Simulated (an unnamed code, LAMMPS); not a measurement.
# As in place of Si at several sites of amorphous 46SiO2-54Al2O3 (mol %) (114 atoms), part 2 of 3

At which site of amorphous 46SiO2-54Al2O3 (mol %) (114 atoms) does As in place of Si cost least, and what about the site decides it?

unnamed code; Kohn-Sham DFT, PBE, PAW (set soft_2), plane waves.

The cell: 13 Si, 30 Al and 71 O. The quench rate of 50 K/ps is many orders above laboratory rates. The starting topology of bonds comes from the classical model. Only the Γ point is sampled, in a cell whose shortest periodic width is 11 Å.

So far. Step 2 (Single point at the start): The r.m.s. force at the start is 0.61 eV/Å. Step 3 (Relaxation): The relaxation converged after 21 steps, 4.45 eV below its start, with a largest force component of 0.020 eV/Å.

### 4. Single point at the relaxed geometry

The electronic structure is read at the final geometry, in a run of its own.

input.yaml reads:

```yaml
crystal:
  lattice:
    - [11.2458, 0.0, 0.0]
    - [0.0, 11.2458, 0.0]
    - [0.0, 0.0, 11.2458]
  atoms:
    - { symbol: Si, position: [0.059, 0.67757, 0.03194] }
    - { symbol: Si, position: [0.99951, 0.38747, 0.4347] }
    - { symbol: Si, position: [0.52443, 0.66094, 0.04763] }
    - { symbol: Si, position: [0.58135, 0.6943, 0.5118] }
    - { symbol: Si, position: [0.23144, 0.05406, 0.69338] }
    - { symbol: Si, position: [0.00634, 0.20191, 0.9223] }
    [... 102 atom lines left out ...]
    - { symbol: O, position: [0.0727, 0.81433, 0.99901] }
    - { symbol: O, position: [0.917, 0.91524, 0.79754] }
    - { symbol: O, position: [0.78036, 0.76104, 0.95398] }
    - { symbol: O, position: [0.16473, 0.60029, 0.0919] }
    - { symbol: O, position: [0.68195, 0.19603, 0.40899] }
    - { symbol: O, position: [0.28347, 0.10518, 0.82579] }
kpoints:
  mp_grid: { grid: [1, 1, 1] }
hamiltonian:
  xc: pbe
scf:
  occupations: { method: fermi_dirac, width: 0.025 }
output:
  forces: true
  stress: true
  populations: true
  dos:
    method: { smearing: { sigma: 0.08 } }
    de: 0.1
    projected: { site_lists: { Al: [Al], O: [O], Si: [Si] } }
  eigenvalues: true
  write_density: true
  write_potential: true
  volumetric_format: npy
```

Launch:

```sh
$ dft run input.yaml --threads 4 --pin off --max-ram 8192MiB --backend cpu --events-out ev --progress --plain --runs-dir out
```

Numbers of over 12 decimals in the logs are rounded to 6 here.

Output:

```text
[...]
Crystal: 114 atoms, lattice volume = 1422.234 Å³
Basis set: ecut = 420 eV, 27825 PW (Γ), exchange–correlation on 160×160×160 points (8 copies of the dense FFT grid, shifted against one another)
Bands: 398, of which v1, the nominal top of the filled ones, is band 284 counted from 1 (283 counted from 0)
Symmetry: 1 space group operations
[...]
k-points: 1
[...]
SCF iter   1: F=—  HF=-64816.965440 eV  |F-HF|=—  |Δ(HF+E_count)|=         —  Δρ=2.44e-3  dr2=1.06e-1  ethr=1.77e-3  ⟨swp⟩=6.0  Hψ=1787  notcnv=0  defer=51
[...]
SCF iter   9: F=-64816.956285 eV  HF=-64816.956285 eV  |F-HF|=3.79e-9  |Δ(HF+E_count)|=   1.41e-7  Δρ=2.21e-6  dr2=6.26e-8  ethr=1.76e-11  ⟨swp⟩=18.0  Hψ=3628  notcnv=0
SCF 1 converged in 9 iterations: F = -64816.956285 eV  dr2 = 6.26e-8
[...]
SCF converged after 9 iterations
Free energy (F): -64816.956285 eV
[...]
Internal energy: -64816.956285 eV  (E = F + TS)
E sigma→0 (E₀):  -64816.956285 eV
Fermi energy:    5.711223 eV
[...]
--- Forces (eV/Å), atoms counted from 1 ---
  atom   1  Si     0.00682411     0.00384084     0.00392247
  atom   2  Si    -0.00247719     0.01398269    -0.00206171
  atom   3  Si     0.00481079    -0.01868178     0.00314020
  atom   4  Si     0.00182106    -0.00035683     0.00142873
  atom   5  Si    -0.00392320     0.00370396     0.00388621
  atom   6  Si    -0.00169258    -0.00056786     0.00549526
  atom   7  Si     0.00530185    -0.01016236    -0.00053158
  atom   8  Si     0.00355910    -0.00489459     0.00270924
  atom   9  Si    -0.00079998    -0.00307078    -0.00643436
  atom  10  Si    -0.00798338    -0.00078147     0.00215617
  atom  11  Si    -0.00484999     0.00111472    -0.00118679
  atom  12  Si     0.01077022     0.00947970     0.00728750
  atom  13  Si     0.00574745    -0.00063197     0.00043042
  atom  14  Al    -0.00226354     0.00646039     0.00329673
[...]
atom 113  O     -0.00000730    -0.00032402     0.00435481
  atom 114  O     -0.00004936     0.00069512     0.00324062
  max |Σ_I F_I| component: 1.81e-4 eV/Å
--- Stress (GPa, compression-positive) ---
        2.524905       2.051891      -1.753620
        2.051897       0.317176       0.213355
       -1.753612       0.213353      -3.382607
  P = ⅓ Tr σ = -0.1802 GPa (-1.802 kbar)
--- Band table (eV) ---
[...]
--- Löwdin populations: 114 sites ---
  site symbol       q [e]
     0     Si      2.2427
     1     Si      2.2786
     2     Si      2.2284
[...]
113      O      6.7683
  spilling = 0.010251 (of n_electrons = 568.000000)
```

It took 59 s on 4 threads of Intel Xeon at 2.50GHz (Skylake/Cascade Lake), shared host; peak memory 1.9 GiB.

Numbers from this run:

```
free energy                                      : -64816.9563 eV
free energy per atom                             : -568.5698 eV/atom
SCF cycles                                       : 9
pressure                                         : -0.1802 GPa
r.m.s. force component                           : 0.00414 eV/Å
longest force                                    : 0.03234 eV/Å
Fermi energy                                     : 5.711 eV
gap (highest filled to lowest empty level) : 3.367 eV
spilling of the projection                       : 0.01025
```

Löwdin charges by element and coordination (they lack the spilled electrons, 0.051 e an atom on average):

```
element  coordination  atoms  mean charge (e)  spread   least    most
     Al           all     30             1.37  0.0195    1.33    1.41
     Al             4     23             1.38  0.0203    1.33    1.41
     Al             5      7             1.36  0.0057    1.35    1.37
      O           all     71           -0.817  0.0344  -0.893  -0.746
      O             2     32           -0.818  0.0401  -0.893  -0.746
      O             3     39           -0.816   0.029  -0.863  -0.768
     Si           all     13             1.74   0.022    1.70    1.77
     Si             4     11             1.75  0.0173    1.72    1.77
     Si             5      2             1.70  0.0011    1.70    1.70
```

Density of states as counts of states in windows of 1 eV (from the Fermi level), total and the larger projections:

```
from (eV)  to (eV)  total   O p  Al p
      -10       -9   15.0  10.4   0.5
       -9       -8   31.7  23.7   1.3
       -8       -7   44.2  34.1   2.9
       -7       -6   53.6  43.1   4.5
       -6       -5   64.7  55.7   4.4
       -5       -4   79.3  72.3   3.4
       -4       -3   73.0  69.2   1.5
       -3       -2   50.2  47.7   1.2
       -2       -1    6.0   5.7   0.2
       -1        1    0.0   0.0   0.0
        1        2    2.0   0.0   0.1
        2        3    0.4   0.0   0.1
        3        4   14.2   1.9   4.0
        4        5   21.2   2.8   7.3
```

The curve was stored every 0.10 eV, coarse against its broadening of 0.08 eV, so these counts are rough.

Between -22 and -10 eV lie 150 more states.

The levels nearest the highest filled one (over half full), pooled over k-points and spins:

```
level less the highest filled one (eV)  occupation
                                -0.607           2
                                -0.556           2
                                -0.431           2
                                -0.243           2
                                -0.177           2
                                     0           2
                                  3.37           0
                                  4.71           0
                                  4.87           0
                                  5.01           0
                                  5.29           0
                                  5.35           0
```

Electrostatic potential energy in the ab plane at fractional z = 0.193, with atoms of Si and Al and O within 0.2 Å of it. With pseudopotentials it is smooth inside the atoms' cores, unlike the true potential.

Ten even steps from '_' (-44 eV) to '@' (10 eV), each cell a mean:
```
@@@@@@++____==%%@@@@@@@@@@@@%%%%##++****::____====____..++%%@@@@
@@@@@@%%++==##@@@@@@@@@@@@@@**++++::--****====####**++**%%@@@@@@
@@@@@@@@@@@@@@@@@@@@@@@@@@@@%%##**==++##%%@@@@@@@@%%%%%%@@@@@@@@
@@@@@@@@@@@@@@@@@@@@@@@@@@@@@@@@%%%%%%%%@@@@@@@@@@@@@@@@@@@@@@@@
@@@@@@@@@@@@@@@@%%@@@@@@@@@@@@@@@@@@@@@@@@@@@@@@@@@@@@%%%%@@@@@@
@@@@@@@@@@@@@@**++%%@@@@@@@@@@@@@@@@@@@@@@@@@@@@@@%%%%####%%%%@@
@@@@@@@@@@@@%%##++**##%%@@@@@@@@@@@@@@@@@@@@@@@@@@%%**++++**%%@@
@@@@@@@@@@@@##==..__::**%%@@@@@@@@@@@@@@@@@@@@@@@@%%##****##%%@@
@@@@@@@@@@%%##::______++%%@@@@@@@@@@@@@@@@@@@@%%%%%%%%%%%%%%%%@@
@@@@@@@@@@@@%%++::..==##%%@@@@@@@@@@@@@@@@%%%%####%%@@@@@@@@@@@@
@@@@@@@@@@@@@@%%####%%%%@@@@@@@@@@@@@@@@##==::--**%%@@@@@@@@@@@@
@@@@@@@@@@@@@@@@@@@@@@@@@@@@@@@@@@@@@@%%**..____--##@@@@@@@@@@@@
@@@@@@@@@@@@@@@@@@@@@@@@@@@@@@@@@@@@@@%%**::__..==##@@@@@@@@@@@@
@@@@@@@@@@@@@@@@@@@@@@@@@@@@@@@@@@@@@@@@%%##++**%%@@@@@@@@@@@@@@
@@@@@@@@@@@@@@@@@@@@@@@@@@@@@@@@@@@@@@@@@@##==**@@@@@@@@@@@@@@@@
@@@@@@@@@@@@@@@@##%%@@@@@@@@@@@@@@@@@@@@@@%%##%%@@@@@@@@%%####%%
%%@@@@@@@@@@@@==..::**%%%%%%@@@@@@@@@@%%%%##%%@@@@@@@@##**++++**
##%%@@@@@@@@%%--__..++%%%%%%%%**--==####**++**%%@@@@%%**++####**
**====**%%%%##**++**%%%%%%%%%%--____==**++++**####**##****####**
++..__::**--..::++%%%%@@@@@@@@##====##%%##**####--__..++******##
%%==--++==______::##@@@@@@@@@@@@@@@@@@@@%%%%%%%%::__..**%%%%%%@@
@@@@@@%%++..__..==%%@@@@@@@@@@@@@@@@@@@@@@@@@@@@##++++##%%@@@@@@
@@@@@@@@##**++**%%@@@@@@@@@@@@@@@@@@@@@@@@@@%%%%**--::--**%%@@@@
@@@@@@##----**%%@@@@@@@@@@@@@@@@%%%%%%%%++::--**--______==##@@@@
```
Columns run along a (11.2 Å; values clipped at the 3rd and 97th percentile), rows up along b (11.2 Å). Atoms in or near the plane, at fractional coordinates: Si at (0.82, 0.00), Si at (0.20, 0.13), Al at (0.93, 0.25), O at (0.79, 0.16), O at (0.52, 0.22), O at (0.06, 0.18), O at (0.67, 0.97), O at (0.15, 0.98), O at (0.27, 0.28).

Valence density in the ab plane at fractional z = 0.193, with atoms of Si and Al and O within 0.2 Å of it. It is the smooth field of the valence electrons, not physical close to the nuclei.

Values in e/Å³, 13 rows by 16 columns, each cell a mean:
```
0.1 1.0 4.2 1.2 0.1 0.0 0.3 1.0 0.6 0.6 3.8 3.1 0.5 0.3 0.3 0.1
0.0 0.1 0.3 0.2 0.1 0.0 0.2 0.8 0.5 0.2 0.3 0.2 0.2 0.5 0.4 0.1
0.0 0.0 0.1 0.6 0.7 0.1 0.0 0.1 0.1 0.2 0.1 0.0 0.1 0.2 0.2 0.1
0.1 0.0 0.1 0.7 1.1 0.3 0.1 0.0 0.1 0.1 0.0 0.1 0.1 0.1 0.3 0.3
0.1 0.0 0.1 0.3 0.2 0.2 0.1 0.0 0.1 0.1 0.1 0.5 0.7 0.2 0.4 0.5
0.0 0.0 0.1 0.2 0.3 0.3 0.1 0.0 0.2 0.4 0.3 0.7 0.7 0.2 0.1 0.1
0.0 0.0 0.0 0.0 0.1 0.1 0.0 0.0 0.1 0.3 0.3 0.3 0.2 0.1 0.0 0.0
0.0 0.0 0.0 0.1 0.1 0.0 0.0 0.0 0.0 0.1 0.6 1.4 0.4 0.0 0.0 0.0
0.0 0.0 0.1 0.7 1.8 0.4 0.1 0.1 0.1 0.1 0.5 0.9 0.3 0.1 0.0 0.0
0.5 0.5 0.2 1.6 4.6 1.0 0.2 1.1 3.3 0.9 0.2 0.2 0.3 0.2 0.1 0.1
2.9 4.2 0.7 0.4 0.5 0.2 0.1 1.1 3.2 0.8 0.1 0.5 3.7 2.6 0.3 0.3
0.6 1.0 0.4 0.2 0.3 0.1 0.0 0.1 0.1 0.1 0.1 0.3 2.3 1.7 0.2 0.1
0.1 0.5 2.1 0.8 0.1 0.0 0.0 0.1 0.1 0.3 1.7 1.5 0.4 0.2 0.2 0.1
```
Columns run along a (11.2 Å), rows up along b (11.2 Å). Atoms in or near the plane, at fractional coordinates: Si at (0.82, 0.00), Si at (0.20, 0.13), Al at (0.93, 0.25), O at (0.79, 0.16), O at (0.52, 0.22), O at (0.06, 0.18), O at (0.67, 0.97), O at (0.15, 0.98), O at (0.27, 0.28).

Between filled and empty levels lie 3.37 eV (at Γ alone); a semilocal functional tends to put such gaps too low. In a disordered cell it changes from sample to sample, and tail or defect levels can set it. Mean Löwdin charges: Al +1.37, O -0.82, Si +1.74 e (they miss 1.0 % of the electrons, so they add up to more than the cell's charge).

### 5. As on a site of Si, site Si1

The site has 4 bonded neighbours (O4) at 1.64 Å on average, by cutoffs that count no bonds between two metal atoms or like ions. The change is made in the relaxed cell and the atoms are relaxed again, with spin allowed.

input.yaml reads:

```yaml
crystal:
  lattice:
    - [11.2458, 0.0, 0.0]
    - [0.0, 11.2458, 0.0]
    - [0.0, 0.0, 11.2458]
  atoms:
    - { symbol: As, position: [0.059, 0.67757, 0.03194], spin: 0.6 }
    - { symbol: Si, position: [0.99951, 0.38747, 0.4347] }
    - { symbol: Si, position: [0.52443, 0.66094, 0.04763] }
    - { symbol: Si, position: [0.58135, 0.6943, 0.5118] }
    [... atom lines 5 to 114 left out ...]
magnetization:
  spin_polarized: true
kpoints:
  mp_grid: { grid: [1, 1, 1] }
hamiltonian:
  xc: pbe
scf:
  occupations: { method: fermi_dirac, width: 0.025 }
  lower_state_search: "off"
output:
  forces: true
  eigenvalues: true
relax:
  f_tol: 0.05
  max_steps: 90
```

Output:

```text
[...]
Crystal: 114 atoms, lattice volume = 1422.234 Å³
Basis set: ecut = 420 eV, 27825 PW (Γ), exchange–correlation on 160×160×160 points (8 copies of the dense FFT grid, shifted against one another)
Bands: 405, of which v1, the nominal top of the filled ones, is band 290 counted from 1 (289 counted from 0)
Symmetry: 1 space group operations
[...]
k-points: 1
[...]
Starting moments: Σ|m| = 3 μB on 5 of 114 sites
[...]
SCF iter   1: F=—  HF=-69092.112356 eV  |F-HF|=—  |Δ(HF+E_count)|=         —  Δρ=6.40e-2 (↑6.04e-2 ↓6.40e-2)  dr2=2.22e2  dr2_m=1.20e0  M=0.998 μB ∫|m|=1.103 μB  β_m=0.30  ethr=3.10e-3  ⟨swp⟩=6.0  Hψ=3614  notcnv=0  defer=59
[...]
spin=Collinear: Resta preconditioning applied to the charge; magnetization (m = ρ↑ − ρ↓) channel mixes plain (no charge-response kernel on spin).
SCF iter   2: F=—  HF=-69040.241932 eV  |F-HF|=—  |Δ(HF+E_count)|=    5.19e1  Δρ=2.96e-2 (↑2.69e-2 ↓2.96e-2)  dr2=4.81e1  dr2_m=6.92e-1  M=0.967 μB ∫|m|=1.058 μB  β_m=0.30  ethr=3.10e-3  ⟨swp⟩=3.0  Hψ=1799  notcnv=0  defer=222
SCF iter   3: F=—  HF=-69029.379436 eV  |F-HF|=—  |Δ(HF+E_count)|=    1.09e1  Δρ=1.70e-2 (↑1.64e-2 ↓1.70e-2)  dr2=7.59e0  dr2_m=3.89e-1  M=0.925 μB ∫|m|=0.999 μB  β_m=0.30  ethr=3.10e-3  ⟨swp⟩=2.5  Hψ=1413  notcnv=0  defer=221
[...]
SCF iter   7: F=—  HF=-69028.844467 eV  |F-HF|=—  |Δ(HF+E_count)|=   4.26e-2  Δρ=1.55e-3 (↑1.53e-3 ↓1.55e-3)  dr2=3.00e-3  dr2_m=3.02e-2  M=0.932 μB ∫|m|=0.989 μB  β_m=0.30  ethr=4.88e-6  ⟨swp⟩=2.5  Hψ=1097  notcnv=0  defer=221
[...]
spin-set hold released at iteration 7 (site moments contracting): the magnetisation degrees of freedom join the quasi-Newton model from the next iteration; the mixer history was flushed
SCF iter   8: F=—  HF=-69028.850843 eV  |F-HF|=—  |Δ(HF+E_count)|=   6.38e-3  Δρ=1.14e-3 (↑1.14e-3 ↓1.14e-3)  dr2=1.77e-3  dr2_m=1.66e-2  M=0.932 μB ∫|m|=0.988 μB  β_m=0.65  ethr=5.18e-7  ⟨swp⟩=2.0  Hψ=1107  notcnv=0  defer=221
[...]
SCF iter  12: F=-69028.860089 eV  HF=-69028.860090 eV  |F-HF|=1.42e-6  |Δ(HF+E_count)|=   8.61e-6  Δρ=8.94e-6 (↑8.94e-6 ↓8.44e-6)  dr2=3.97e-6  dr2_m=2.65e-8  M=0.936 μB ∫|m|=1.000 μB  ethr=1.94e-9  ⟨swp⟩=3.0  Hψ=2961  notcnv=0
SCF 1 converged in 12 iterations: F = -69028.860089 eV  dr2 = 3.97e-6
[...]
relax step   1: F+E_penalty+E_count = -69028.86008874 eV  Δ(F+E_penalty+E_count) = +0.000e0 eV  max|allowed force component| = 4.449e0 eV/Å  Δτ_max = 0.0000 Å  (12 SCF iters, dr2 threshold 6.25e-5 eV, accepted)
[... from here on, the SCF cycles and remarks between the steps are left out ...]
relax step   2: F+E_penalty+E_count = -69029.87011658 eV  Δ(F+E_penalty+E_count) = -1.010e0 eV  max|allowed force component| = 2.963e0 eV/Å  Δτ_max = 0.0891 Å  (6 SCF iters, dr2 threshold 1.00e-4 eV, accepted)
relax step   3: F+E_penalty+E_count = -69030.95068440 eV  Δ(F+E_penalty+E_count) = -1.081e0 eV  max|allowed force component| = 9.859e-1 eV/Å  Δτ_max = 0.1948 Å  (7 SCF iters, dr2 threshold 1.00e-4 eV, accepted)
relax step   4: F+E_penalty+E_count = -69031.11482190 eV  Δ(F+E_penalty+E_count) = -1.641e-1 eV  max|allowed force component| = 9.034e-1 eV/Å  Δτ_max = 0.1065 Å  (6 SCF iters, dr2 threshold 1.00e-4 eV, accepted)
relax step   5: F+E_penalty+E_count = -69031.33504597 eV  Δ(F+E_penalty+E_count) = -2.202e-1 eV  max|allowed force component| = 1.776e0 eV/Å  Δτ_max = 0.2000 Å  (7 SCF iters, dr2 threshold 9.04e-5 eV, accepted)
relax step   6: F+E_penalty+E_count = -69031.44860555 eV  Δ(F+E_penalty+E_count) = -1.136e-1 eV  max|allowed force component| = 3.040e-1 eV/Å  Δτ_max = 0.0503 Å  (5 SCF iters, dr2 threshold 1.00e-4 eV, accepted)
relax step   7: F+E_penalty+E_count = -69031.48961187 eV  Δ(F+E_penalty+E_count) = -4.101e-2 eV  max|allowed force component| = 1.732e-1 eV/Å  Δτ_max = 0.0607 Å  (7 SCF iters, dr2 threshold 5.78e-6 eV, accepted)
relax step   8: F+E_penalty+E_count = -69031.49332835 eV  Δ(F+E_penalty+E_count) = -3.716e-3 eV  max|allowed force component| = 2.559e-1 eV/Å  Δτ_max = 0.2000 Å  (11 SCF iters, accepted)
relax step   9: F+E_penalty+E_count = -69031.53203847 eV  Δ(F+E_penalty+E_count) = -3.871e-2 eV  max|allowed force component| = 1.176e-1 eV/Å  Δτ_max = 0.0972 Å  (6 SCF iters, dr2 threshold 2.13e-5 eV, accepted)
relax step  10: F+E_penalty+E_count = -69031.53656024 eV  Δ(F+E_penalty+E_count) = -4.522e-3 eV  max|allowed force component| = 1.099e-1 eV/Å  Δτ_max = 0.0139 Å  (6 SCF iters, dr2 threshold 2.92e-6 eV, accepted)
relax step  11: F+E_penalty+E_count = -69031.53485447 eV  Δ(F+E_penalty+E_count) = +1.706e-3 eV  max|allowed force component| = 1.768e-1 eV/Å  Δτ_max = 0.1034 Å  (8 SCF iters, dr2 threshold 2.55e-6 eV, rejected (line search))
relax step  12: F+E_penalty+E_count = -69031.54399540 eV  Δ(F+E_penalty+E_count) = -7.435e-3 eV  max|allowed force component| = 4.944e-2 eV/Å  Δτ_max = 0.0503 Å  (9 SCF iters, accepted)
SCF converged after 9 iterations
Magnetization: 1.0000 μB (290.0000 up, 289.0000 down)
Absolute magnetization: 1.0825 μB (∫|ρ↑−ρ↓|, with the PAW one-centre terms)
[...]
Per-site moments (μB) at R_I (Å): [(0.097316, 0.737418), (6.251594074084912e-5, 0.662025), (-5.0260475456671894e-5, 0.665559), (2.9511531554317312e-5, 0.662521), (3.5661726642724733e-6, 0.656970), [...]
Free energy (F): -69031.543995 eV
[...]
Internal energy: -69031.543995 eV  (E = F + TS)
E sigma→0 (E₀):  -69031.543995 eV
Entropy (-TS):   -0.000000 eV (-0.000 meV/atom)
Fermi energy:    4.556648 eV
[...]
Σ components = -69031.543995   (vs F -69031.543995, Δ=0.00e0)
--- Forces (eV/Å), atoms counted from 1 ---
  atom   1  As    -0.04583088     0.00248007     0.01759273
  atom   2  Si     0.00446414     0.00293100     0.00520892
  atom   3  Si     0.00920038    -0.00585874    -0.00110653
  atom   4  Si     0.00712414     0.00521129     0.00705078
[...]
atom 114  O     -0.00811054    -0.00880140    -0.00313498
  max |Σ_I F_I| component: 2.45e-4 eV/Å
--- Band table (eV) ---
[...]
--- Relaxed structure (12 steps of the walk, 11 accepted, 0 SCFs on fresh bases) ---
  F+E_penalty+E_count = -69031.54399540 eV   max|allowed force component| = 4.944e-2 eV/Å
  atoms:
    - { symbol: As, position: [0.084004, 0.690353, 0.018915] }
    - { symbol: Si, position: [0.999687, 0.387272, 0.434624] }
    - { symbol: Si, position: [0.525335, 0.658829, 0.048697] }
    - { symbol: Si, position: [0.582664, 0.693670, 0.513275] }
[...]
- { symbol: O, position: [0.282757, 0.104958, 0.826841] }
```

Elapsed: 14 min, on 4 threads; peak memory 3.2 GiB.

The relaxation converged after 12 steps, 2.68 eV below its start, with a largest force component of 0.049 eV/Å.

The surroundings of the As atom, after relaxation, nearest first, numbered as they follow in the input and with coordinates relative to it.

```
atom      x      y      z  distance (Å)  bonds  moment (μB)
 As1   0.00   0.00   0.00          0.00      4         0.10
O109  -0.53   1.65  -0.45          1.79      2         0.18
 O99  -1.47  -0.23   1.08          1.84      3         0.01
 O85  -1.00  -0.90  -1.27          1.85      3         0.06
O112   0.93  -1.33   1.03          1.92      2         0.25
Al21  -2.57  -0.85  -0.36          2.74      5         0.00
Si10   2.22  -0.65   1.81          2.94      4         0.00
 O61   1.84   0.73   2.53          3.21      2         0.00
Al27  -0.44   3.17   0.45          3.24      4         0.00
 O67   2.36   2.06  -1.10          3.32      2         0.01
```

The column of bonds counts only the pairs O-Al within 2.27 Å, O-Si within 2.16 Å, O-As within 2.26 Å; other neighbours, such as metal atoms beside each other in a compound, aren't counted, and periodic images can show an atom twice.

The largest move is 0.53 Å, by O109.

### 6. As on a site of Si, site Si7

The site has 5 bonded neighbours (O5) at 1.75 Å on average. 

Input and log are left out; they have the form of those shown for this kind of step.

It took 12 min on 4 threads of Intel Xeon at 2.50GHz (Skylake/Cascade Lake), shared host; peak memory 3.2 GiB.

The relaxation converged after 11 steps, 2.02 eV below its start, with a largest force component of 0.042 eV/Å.

(Part 2 of 3 ends here.)

[Logs are printed without paths, hosts, clocks, repeated set-up lines and the standing remarks that a program may print on its own settings, such as how far it seeks lower states.]

[Hosts, paths, dates, database ids (printed as entryN), source tags and the programs' standing remarks are cut or masked in the printed files.]
